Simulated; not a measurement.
**Vibrations of species on Ta(110)**

Aim: bond lengths and vibrational modes of species bound on Ta(110).

Program: an electronic-structure code. Level of theory: DFT PBE, scalar-relativistic, plane waves, PAW; PAW set soft_1. Results are calculated unless marked as measured.

### Step 1. The bulk crystal behind the slab

Symmetry: Im-3m, No. 229, cubic system. Conventional cell: a = 3.310 Å, b = 3.310 Å, c = 3.310 Å, α = 90.00°, β = 90.00°, γ = 90.00°. Ta has 8 Ta at 2.87 Å nearest.

### Step 2. Relaxation of the host

The host crystal is relaxed at the same level, and its volume sets the scale of the cells that follow.

File input.yaml:

```yaml
crystal:
  lattice:
    - [-1.655, 1.655, 1.655]
    - [1.655, -1.655, 1.655]
    - [1.655, 1.655, -1.655]
  atoms:
    - { symbol: Ta, position: [0.0, 0.0, 0.0] }
kpoints:
  mp_grid: { grid: [22, 22, 22] }
hamiltonian:
  xc: pbe
  pseudopotentials: { kind: paw, paw: { folder: soft_1 } }
scf:
  occupations: { method: methfessel_paxton, width: 0.15 }
output:
  forces: true
  stress: true
  eigenvalues: true
relax:
  adjacent_minimum: "off"
  f_tol: 0.002
  max_steps: 60
  cell: { stress_tol: 0.02 }
```

Launch:

```console
$ dft run input.yaml --threads 8 --pin off --max-ram 20480MiB --backend cpu --events-out ev --progress --plain --runs-dir out
```

Numbers of over 12 decimals in the logs are rounded to 6 here.

Log:

```text
The last accepted step is kept in <dir> (removed where the run ends without a failure and the disk answers)
Engine: dft, x86_64-unknown-linux-gnu
Pseudopotentials: kind: paw
Pseudopotential: Ta, paw, valence charge 13, recommended cutoff 420 eV (normal), soft_1/Ta.paw
Functional definition: PBE
  parameter kappa = 0.804
  parameter beta = 0.066725
  exchange = pbe_x(kappa = kappa, mu = beta*pi^2/3)
[...]
--- Relaxed structure (4 steps of the walk, 3 accepted, 1 SCFs on fresh bases) ---
  F+E_penalty+E_count = -9933.23207477 eV   max|allowed force component| = 0.000e0 eV/Å   (the final SCF, on the basis selected at the relaxed cell)
  cell:  # Å, volume = 18.2960 Å³
    - [-1.659963, 1.659963, 1.659963]
    - [1.659963, -1.659963, 1.659963]
    - [1.659963, 1.659963, -1.659963]
  atoms:
    - { symbol: Ta, position: [0.0, 0.0, 0.0] }
[key lines of the parts left out:]
SCF converged after 4 iterations
Free energy (F): -9933.232075 eV
Fermi energy:    18.164296 eV
P = ⅓ Tr σ = -0.0002 GPa (-0.002 kbar)
```

It took 1.9 s on 8 threads of Intel Xeon 6975P-C (Granite Rapids), shared host; peak memory 0.42 GiB; 10 s of CPU time.

Step by step:

| step | energy less that of the first step (eV) | largest force component (eV/Å) | pressure (GPa) | volume (Å³) |
| --- | --- | --- | --- | --- |
| 1 | 0.0000 | 0.0000 | 1.76 | 18.13 |
| 2 | 0.0064 | 0.0000 | -4.71 | 18.77 |
| 3 | -0.0009 | 0.0000 | -0.06 | 18.30 |
| 4 | -0.0009 | 0.0000 | 0.00 | 18.30 |
| 5* | -0.0009 | 0.0000 | 0.00 | 18.30 |

Relaxation steps marked * repeat the geometry before them on a plane-wave basis chosen anew for their cell, so energy and pressure can jump there. Relaxation step 2 was tried and not accepted.

| conventional cell, symmetrised | before | after | change |
| --- | --- | --- | --- |
| a (Å) | 3.310 | 3.320 | +0.3 % |
| b (Å) | 3.310 | 3.320 | +0.3 % |
| c (Å) | 3.310 | 3.320 | +0.3 % |
| volume (Å³/atom) | 18.13 | 18.30 | +0.9 % |

Final coordinates:

```
Ta
1.0
    -1.65996    1.65996    1.65996
     1.65996   -1.65996    1.65996
     1.65996    1.65996   -1.65996
Ta
1
Direct
  0.00000 0.00000 0.00000
```

Numbers from this step:

```
pressure          : -2.48e-4 GPa
volume per atom   : 18.30 Å³
gap on the k-mesh : 0 eV
```

The forces vanish by symmetry.

The cell grew by 0.9 % in volume.

### Step 3. Relaxation in the fixed cell: H at the threefold hollow site, 1 monolayer

The slab carries H at the threefold hollow site, 1 monolayer. Its plane takes the lattice constant of the bulk relaxed at this level. The lowest layers are held, and the other atoms relax. The program lengthens the typed cell of 22.6 Å along the normal to 39.0 Å, as its cut-off of the electrostatics needs, and moves no atom.

System of this step: H at the threefold hollow site, 1 monolayer on Ta(110). The cell holds 5 atoms: 4 Ta and 1 H. Its edges and angles: a = 3.320 Å, b = 2.875 Å, c = 38.989 Å, α = 90.0°, β = 90.0°, γ = 54.7°. It derives from Ta. Vacuum lies along c.

File input.yaml:

```yaml
crystal:
  lattice:
    - [3.3199269428, 0.0, 0.0]
    - [1.6599634714, 2.3475393982, 0.0]
    - [0.0, 0.0, 22.639263862]
  atoms:
    - { symbol: Ta, position: [0.5, 0.0, 0.332276] }
    - { symbol: Ta, position: [0.0, 0.0, 0.43597] }
    - { symbol: Ta, position: [0.5, 0.0, 0.539663] }
    - { symbol: Ta, position: [0.0, 0.0, 0.643357] }
    - { symbol: H, position: [0.375, 0.25, 0.667724] }
  periodic: [true, true, false]
kpoints:
  mp_grid: { grid: [12, 12, 1] }
hamiltonian:
  xc: pbe
  pseudopotentials: { kind: paw, paw: { folder: soft_1 } }
scf:
  occupations: { method: methfessel_paxton, width: 0.15 }
output:
  forces: true
  eigenvalues: true
relax:
  adjacent_minimum: "off"
  f_tol: 0.003
  max_steps: 120
  constraints: [{ sites: [0, 1] }]
```

Log:

```text
Warning: crystal.periodic: the lattice vector that does not repeat stood 0.000° off the slab's normal, 22.639 Å along it as the deck builds it. The run solves the slab on a vector along the normal, 38.989 Å long, with every atom where it was (on the deck's vector they left 15.04 Å outside them, and the widest stretch free of ions among them is 2.35 Å). A fractional position that the run reports is one of the run's ce [...]
[...]
crystal.periodic: the lattice vector that does not repeat stood 0.000° off the slab's normal, 22.639 Å along it as the deck builds it. The run solves the slab on a vector along the normal, 38.989 Å long, with every atom where it was (on the deck's vector they left 15.04 Å outside them, and the widest stretch free of ions among them is 2.35 Å). A fractional position that the run reports is one of the run's cell, which [...]
[...]
Crystal: 5 atoms, lattice volume = 303.864 Å³
Basis set: ecut = 420 eV, 5933 PW (Γ), exchange–correlation on 48×40×540 points (8 copies of the dense FFT grid, shifted against one another)
Bands: 32, of which v1, the nominal top of the filled ones, is band 27 counted from 1 (26 counted from 0)
Symmetry: 2 space group operations
[...]
k-points: 43 of 144 (time reversal used)
[...]
SCF iter   1: F=—  HF=-39749.944254 eV  |F-HF|=—  |Δ(HF+E_count)|=         —  Δρ=3.64e-2  dr2=5.57e1  ethr=3.10e-3  ⟨swp⟩=11.6  Hψ=9982  notcnv=0
[...]
SCF iter  11: F=-39747.096252 eV  HF=-39747.096252 eV  |F-HF|=2.68e-9  |Δ(HF+E_count)|=   1.95e-8  S|Δr|=    0.00e0  Δρ=5.90e-7  dr2=6.16e-9  ethr=5.63e-11  ⟨swp⟩=3.4  Hψ=5125  notcnv=0
SCF 1 converged in 11 iterations: F = -39747.096252 eV  dr2 = 6.16e-9
[...]
relax step   1: F+E_penalty+E_count = -39747.09625153 eV  Δ(F+E_penalty+E_count) = +0.000e0 eV  max|allowed force component| = 1.256e0 eV/Å  Δτ_max = 0.0000 Å  (11 SCF iters, dr2 threshold 2.25e-7 eV, accepted)
[...]
SCF iter   1: F=—  HF=-39747.489335 eV  |F-HF|=—  |Δ(HF+E_count)|=         —  Δρ=9.70e-3  dr2=4.11e0  ethr=3.10e-3  ⟨swp⟩=6.1  Hψ=4129  notcnv=0  defer=13
[...]
SCF iter   5: F=-39747.390017 eV  HF=-39747.390013 eV  |F-HF|=3.12e-6  |Δ(HF+E_count)|=   3.79e-5  S|Δr|=    0.00e0  Δρ=5.63e-5  dr2=1.26e-5  ethr=1.86e-7  ⟨swp⟩=15.5  Hψ=10547  notcnv=0
SCF 2 converged in 5 iterations: F = -39747.390017 eV  dr2 = 1.26e-5
relax step   2: F+E_penalty+E_count = -39747.39001656 eV  Δ(F+E_penalty+E_count) = -2.938e-1 eV  max|allowed force component| = 5.018e-1 eV/Å  Δτ_max = 0.1901 Å  (5 SCF iters, dr2 threshold 9.86e-5 eV, accepted)
[...]
SCF iter   1: F=—  HF=-39747.451554 eV  |F-HF|=—  |Δ(HF+E_count)|=         —  Δρ=5.40e-3  dr2=2.09e-1  ethr=6.55e-4  ⟨swp⟩=2.0  Hψ=5736  notcnv=0  defer=15
eigensolver tolerance schedule: the retry pair's looser diagonalisation over-reported the residual by 0.66 of it (diagonalisation noise at 0.22 of the residual, at the tolerance the schedule requests for it); recorded, not acted on — ethr = c·dr2/N_el stays at c = 1.0e-1
[...]
SCF iter   2: F=—  HF=-39747.439133 eV  |F-HF|=—  |Δ(HF+E_count)|=   1.24e-2  S|Δr|=    0.00e0  Δρ=1.11e-3  dr2=4.82e-3  ethr=3.94e-4  ⟨swp⟩=3.1  Hψ=2248  notcnv=0  defer=15
[...]
SCF iter   5: F=-39747.438166 eV  HF=-39747.438175 eV  |F-HF|=9.35e-6  |Δ(HF+E_count)|=   1.88e-5  S|Δr|=    0.00e0  Δρ=3.86e-5  dr2=1.48e-5  ethr=2.97e-8  ⟨swp⟩=16.0  Hψ=10264  notcnv=0
SCF 3 converged in 5 iterations: F = -39747.438166 eV  dr2 = 1.48e-5
relax step   3: F+E_penalty+E_count = -39747.43816578 eV  Δ(F+E_penalty+E_count) = -4.815e-2 eV  max|allowed force component| = 2.178e-1 eV/Å  Δτ_max = 0.1977 Å  (5 SCF iters, dr2 threshold 1.57e-5 eV, accepted)
[...]
relax step   4: F+E_penalty+E_count = -39747.44829632 eV  Δ(F+E_penalty+E_count) = -1.013e-2 eV  max|allowed force component| = 1.704e-1 eV/Å  Δτ_max = 0.0814 Å  (6 SCF iters, dr2 threshold 7.58e-6 eV, accepted)
[...]
relax step   5: F+E_penalty+E_count = -39747.45181539 eV  Δ(F+E_penalty+E_count) = -3.519e-3 eV  max|allowed force component| = 2.309e-2 eV/Å  Δτ_max = 0.0299 Å  (5 SCF iters, dr2 threshold 5.47e-6 eV, accepted)
[...]
relax step   6: F+E_penalty+E_count = -39747.45189703 eV  Δ(F+E_penalty+E_count) = -8.163e-5 eV  max|allowed force component| = 1.123e-3 eV/Å  Δτ_max = 0.0068 Å  (6 SCF iters, dr2 threshold 3.33e-8 eV, accepted)
[...]
SCF iter   2: F=-39747.451897 eV  HF=-39747.451897 eV  |F-HF|=6.29e-9  |Δ(HF+E_count)|=   7.00e-6  S|Δr|=    0.00e0  Δρ=4.52e-7  dr2=1.53e-9  ethr=8.46e-12  ⟨swp⟩=8.2  Hψ=7168  notcnv=0
SCF 7 converged in 2 iterations: F = -39747.451897 eV  dr2 = 1.53e-9
relax step   7: F+E_penalty+E_count = -39747.45189703 eV  Δ(F+E_penalty+E_count) = -2.474e-9 eV  max|allowed force component| = 1.058e-3 eV/Å  Δτ_max = 0.0000 Å  (2 SCF iters, accepted)
SCF converged after 2 iterations
[...]
Free energy (F): -39747.451897 eV
[...]
Internal energy: -39747.450117 eV  (E = F + TS)
E sigma→0 (E₀):  -39747.451452 eV
Entropy (-TS):   -0.001781 eV (-0.356 meV/atom)
Fermi energy:    -4.589115 eV
[...]
--- Forces (eV/Å), atoms counted from 1 ---
  atom   1  Ta     0.00000000    -0.02000059     0.43653986
  atom   2  Ta     0.00000000     0.02118957    -0.43733684
  atom   3  Ta     0.00000000    -0.00053708     0.00102475
  atom   4  Ta     0.00000000    -0.00082287    -0.00105799
  atom   5  H      0.00000000     0.00017481     0.00083107
  max |Σ_I F_I| component: 3.84e-6 eV/Å
--- Band table (eV; the first three rows and the last of 43) ---
  k-point 0: bands = [... 23 lower, -4.9367, -4.9072, -4.4932, -4.1452, -3.9798, -3.6739, -3.5306, -2.2858, ... 1 higher]
  k-point 1: bands = [... 23 lower, -4.9171, -4.6695, -4.5011, -4.1682, -3.9828, -3.8736, -3.6925, -2.4149, ... 1 higher]
  k-point 2: bands = [... 23 lower, -4.8586, -4.5333, -4.3185, -4.2498, -4.1577, -3.6828, -3.6265, -3.2481, ... 1 higher]
  k-point 42: bands = [... 23 lower, -5.7634, -5.3984, -5.2238, -4.7381, -4.4341, -4.2379, -2.4396, -2.1700, ... 1 higher]
--- Relaxed structure (7 steps of the walk, 7 accepted, 0 SCFs on fresh bases) ---
  F+E_penalty+E_count = -39747.45189703 eV   max|allowed force component| = 1.058e-3 eV/Å
  cell:  # Å, volume = 303.8638 Å³
    - [3.3199269428, 0.0, 0.0]
    - [1.6599634714, 2.3475393982, 0.0]
    - [0.0, 0.0, 38.988592]
  atoms:
    - { symbol: Ta, position: [0.5, 0.0, 0.192941] }
    - { symbol: Ta, position: [0.0, 0.0, 0.253152] }
    - { symbol: Ta, position: [0.503755, -0.00750958, 0.312568] }
    - { symbol: Ta, position: [0.00862563, -0.017251, 0.371969] }
    - { symbol: H, position: [0.365839, 0.268323, 0.398648] }
```

Elapsed: 20 s, on 8 threads; peak memory 1 GiB; 2.4 min of CPU time.

The steps of the relaxation:

| step | energy less that of the first step (eV) | largest force component (eV/Å) |
| --- | --- | --- |
| 1 | 0.0000 | 1.2557 |
| 2 | -0.2938 | 0.5018 |
| 3 | -0.3419 | 0.2178 |
| 4 | -0.3520 | 0.1704 |
| 5 | -0.3556 | 0.0231 |
| 6 | -0.3556 | 0.0011 |
| 7 | -0.3556 | 0.0011 |

The run keeps the 2 symmetry operations that it works with, so distortions that break them were not tested.

The atoms that moved most (Å):

| atom | dx | dy | dz | length |
| --- | --- | --- | --- | --- |
| H5 | 0.000 | 0.043 | 0.426 | 0.428 |
| Ta4 | 0.000 | -0.040 | -0.063 | 0.075 |
| Ta3 | 0.000 | -0.018 | -0.031 | 0.036 |

Final coordinates:

```xyz
5
Lattice="3.3199 0.0000 0.0000 1.6600 2.3475 0.0000 0.0000 0.0000 38.9886" Properties=species:S:1:pos:R:3
Ta    1.6600    0.0000    7.5225
Ta    0.0000    0.0000    9.8700
Ta    1.6600   -0.0176   12.1866
Ta    0.0000   -0.0405   14.5025
H     1.6600    0.6299   15.5427
```

The largest force component left on a free atom is 1.1 meV/Å.

### Step 4. Modes of the chosen sites: H at the threefold hollow site, 1 monolayer

Only 2 sites are displaced (1 Ta and 1 H), with their periodic images, and all others stay at rest. This gives the modes that are localised on these sites for less work than the whole matrix.

input.yaml, the sections that differ from step 3:

```yaml
crystal:
  lattice:
    - [3.3199269428, 0.0, 0.0]
    - [1.6599634714, 2.3475393982, 0.0]
    - [0.0, 0.0, 38.988591568]
  atoms:
    - { symbol: Ta, position: [0.5, 0.0, 0.1929406459] }
    - { symbol: Ta, position: [0.0, 0.0, 0.2531519983] }
    - { symbol: Ta, position: [0.5037547915, -0.007509583, 0.3125679964] }
    - { symbol: Ta, position: [0.008625633, -0.017251266, 0.3719690228] }
    - { symbol: H, position: [0.3658385644, 0.2683228712, 0.3986475553] }
  periodic: [true, true, false]
output:
  eigenvalues: true
phonons:
  method: fd
  supercell: [1, 1, 1]
  displaced_sites: [3, 4]
  rigid_motions: translations
# kpoints, hamiltonian, scf: as in step 3
# relax: removed
```

Log:

```text
[...]
Crystal: 5 atoms, lattice volume = 303.864 Å³
Basis set: ecut = 420 eV, 5933 PW (Γ), exchange–correlation on 48×40×540 points (8 copies of the dense FFT grid, shifted against one another)
Bands: 32, of which v1, the nominal top of the filled ones, is band 27 counted from 1 (26 counted from 0)
Symmetry: 2 space group operations
k-points: 43 of 144 (time reversal used)
[...]
SCF iter   1: F=—  HF=-39750.100070 eV  |F-HF|=—  |Δ(HF+E_count)|=         —  Δρ=3.48e-2  dr2=5.51e1  ethr=3.10e-3  ⟨swp⟩=11.7  Hψ=9856  notcnv=0
[...]
SCF iter  13: F=-39747.451897 eV  HF=-39747.451897 eV  |F-HF|=5.89e-10  |Δ(HF+E_count)|=   1.73e-9  S|Δr|=    0.00e0  Δρ=5.99e-8  dr2=3.35e-11  ethr=1.00e-12  ⟨swp⟩=20.2  Hψ=10387  notcnv=0
SCF 1 converged in 13 iterations: F = -39747.451897 eV  dr2 = 3.35e-11
[...]
SCF iter   8: F=-39747.451876 eV  HF=-39747.451876 eV  |F-HF|=0.00e0  |Δ(HF+E_count)|=  5.09e-11  S|Δr|=    0.00e0  Δρ=1.36e-8  dr2=7.08e-13  ethr=1.00e-12  ⟨swp⟩=11.1  Hψ=9460  notcnv=0
SCF 2 converged in 8 iterations: F = -39747.451876 eV  dr2 = 7.08e-13
[...]
SCF iter   5: F=-39747.451880 eV  HF=-39747.451880 eV  |F-HF|=1.09e-10  |Δ(HF+E_count)|=  7.28e-11  S|Δr|=    0.00e0  Δρ=1.46e-8  dr2=1.74e-12  ethr=1.00e-12  ⟨swp⟩=11.0  Hψ=9444  notcnv=0
SCF 3 converged in 5 iterations: F = -39747.451880 eV  dr2 = 1.74e-12
Symmetry: 1 space group operations
k-points: 74 of 144 (time reversal used)
[...]
SCF iter   8: F=-39747.451875 eV  HF=-39747.451875 eV  |F-HF|=2.04e-10  |Δ(HF+E_count)|=  5.60e-10  S|Δr|=    0.00e0  Δρ=1.66e-8  dr2=1.92e-12  ethr=1.00e-12  ⟨swp⟩=11.1  Hψ=16681  notcnv=0
SCF 4 converged in 8 iterations: F = -39747.451875 eV  dr2 = 1.92e-12
[...]
SCF iter   5: F=-39747.451878 eV  HF=-39747.451878 eV  |F-HF|=1.31e-10  |Δ(HF+E_count)|=  7.28e-11  S|Δr|=    0.00e0  Δρ=1.35e-8  dr2=2.29e-12  ethr=1.00e-12  ⟨swp⟩=10.9  Hψ=16138  notcnv=0
SCF 5 converged in 5 iterations: F = -39747.451878 eV  dr2 = 2.29e-12
[...]
SCF iter   7: F=-39747.451884 eV  HF=-39747.451884 eV  |F-HF|=7.28e-11  |Δ(HF+E_count)|=  9.24e-10  S|Δr|=    0.00e0  Δρ=2.27e-8  dr2=3.42e-12  ethr=1.00e-12  ⟨swp⟩=10.9  Hψ=9637  notcnv=0
SCF 6 converged in 7 iterations: F = -39747.451884 eV  dr2 = 3.42e-12
[...]
SCF iter   4: F=-39747.451883 eV  HF=-39747.451883 eV  |F-HF|=1.53e-10  |Δ(HF+E_count)|=  2.40e-10  S|Δr|=    0.00e0  Δρ=1.44e-8  dr2=5.14e-12  ethr=1.00e-12  ⟨swp⟩=9.5  Hψ=10244  notcnv=0
SCF 7 converged in 4 iterations: F = -39747.451883 eV  dr2 = 5.14e-12
[...]
SCF iter   8: F=-39747.451888 eV  HF=-39747.451888 eV  |F-HF|=1.60e-10  |Δ(HF+E_count)|=  1.46e-10  S|Δr|=    0.00e0  Δρ=1.24e-8  dr2=6.77e-13  ethr=1.00e-12  ⟨swp⟩=11.1  Hψ=15911  notcnv=0
SCF 8 converged in 8 iterations: F = -39747.451888 eV  dr2 = 6.77e-13
[...]
SCF iter   4: F=-39747.451885 eV  HF=-39747.451885 eV  |F-HF|=1.46e-11  |Δ(HF+E_count)|=  2.98e-10  S|Δr|=    0.00e0  Δρ=1.54e-8  dr2=5.02e-12  ethr=1.00e-12  ⟨swp⟩=9.7  Hψ=17901  notcnv=0
SCF 9 converged in 4 iterations: F = -39747.451885 eV  dr2 = 5.02e-12
SCF converged after 13 iterations
[...]
Free energy (F): -39747.451897 eV
[...]
Internal energy: -39747.450116 eV  (E = F + TS)
E sigma→0 (E₀):  -39747.451452 eV
Entropy (-TS):   -0.001781 eV (-0.356 meV/atom)
Fermi energy:    -4.589109 eV
[...]
--- Forces (eV/Å), atoms counted from 1 ---
  atom   1  Ta     0.00000000    -0.02000072     0.43655122
  atom   2  Ta     0.00000000     0.02118938    -0.43735120
  atom   3  Ta     0.00000000    -0.00053657     0.00105271
  atom   4  Ta     0.00000000    -0.00082524    -0.00108890
  atom   5  H      0.00000000     0.00017311     0.00083335
  max |Σ_I F_I| component: 2.82e-6 eV/Å
--- Band table (eV; the first three rows and the last of 43) ---
  k-point 0: bands = [... 23 lower, -4.9367, -4.9072, -4.4932, -4.1452, -3.9798, -3.6738, -3.5306, -2.2858, ... 1 higher]
  k-point 1: bands = [... 23 lower, -4.9171, -4.6695, -4.5010, -4.1682, -3.9828, -3.8736, -3.6925, -2.4149, ... 1 higher]
  k-point 2: bands = [... 23 lower, -4.8586, -4.5333, -4.3185, -4.2498, -4.1577, -3.6828, -3.6265, -3.2481, ... 1 higher]
  k-point 42: bands = [... 23 lower, -5.7634, -5.3983, -5.2237, -4.7381, -4.4341, -4.2379, -2.4396, -2.1700, ... 1 higher]
--- Phonons: 8 displaced members + reference (amplitude 0.0025 Å, Σ member SCF iterations 49) ---
  symmetry images taken by strict's conditions (phonons.symmetry_images: auto; settled by no image being taken that strict refuses)
  force constants formed among 2 of 5 sites (Ta 3, H 4); the other 3 at rest. The modes move the named sites alone.
  the frequencies, the zero-point energy and the sums are of the block with the acoustic sum rule laid on its rows. Row sums over every site: 1.6e-4 eV/Å² at the most
  transpose residual: 1.2e-4 eV/Å²
  largest component of a force at the reference: 1.1e-3 eV/Å on a named site, 4.4e-1 eV/Å on a site at rest
  frequencies among the named sites at Γ of the cell (cm⁻¹): 52.50 60.62 86.09 883.38 885.78 1185.53
  unstable modes among the named sites: 0
  frequencies as built, with no sum rule (cm⁻¹): 52.50 60.62 86.09 883.39 885.78 1185.53
  zero-point energy: 0.195517 eV/cell   skipped modes (ω ≤ 0): 0
  not written: the harmonic force-constant file, the file of eigenvectors (these modes' are written with the force constants), the density of states and the dispersion, which are of every site
```

It took 32 s on 8 threads; peak memory 1.2 GiB.

The other atoms of the cell are at rest; shares are of the kinetic energy, a minus sign marks an imaginary mode, and where like sites share a mode the one named is one choice of several. Modes of the displaced sites:

| mode | frequency (cm⁻¹) | share of Ta (%) | share of H (%) | site with the largest share | its share (%) |
| --- | --- | --- | --- | --- | --- |
| 1 | 52.5 | 99 | 1 | Ta4 | 99 |
| 2 | 60.6 | 99 | 1 | Ta4 | 99 |
| 3 | 86.1 | 100 | 0 | Ta4 | 100 |
| 4 | 883.4 | 1 | 99 | H5 | 99 |
| 5 | 885.8 | 0 | 100 | H5 | 100 |
| 6 | 1185.5 | 1 | 99 | H5 | 99 |

The same force constants with another mass on the added atoms, against the natural mean mass; listed are the real modes with at least half of their motion on these atoms, followed through small steps of mass, less those that pass through avoided crossings, where the squared overlap of new and old mass-weighted patterns is under 0.8. Modes after a change of mass:

| substitution | mode | frequency (cm⁻¹) | after (cm⁻¹) | ratio |
| --- | --- | --- | --- | --- |
| D for H | 4 | 883.4 | 626.6 | 1.41 |
| D for H | 5 | 885.8 | 627.9 | 1.411 |
| D for H | 6 | 1185.5 | 841.0 | 1.41 |

The highest mode of the block lies at 1185.5 cm⁻¹; the acoustic sum rule moved it by 0.0 cm⁻¹.

(Part 1 of 2 ends here.)

[Logs are printed without paths, hosts, clocks, repeated set-up lines and the standing remarks that a program may print on its own settings, such as how far it seeks lower states.]

[Hosts, paths, dates, database ids (printed as entryN), source tags and the programs' standing remarks are cut or masked in the printed files.]
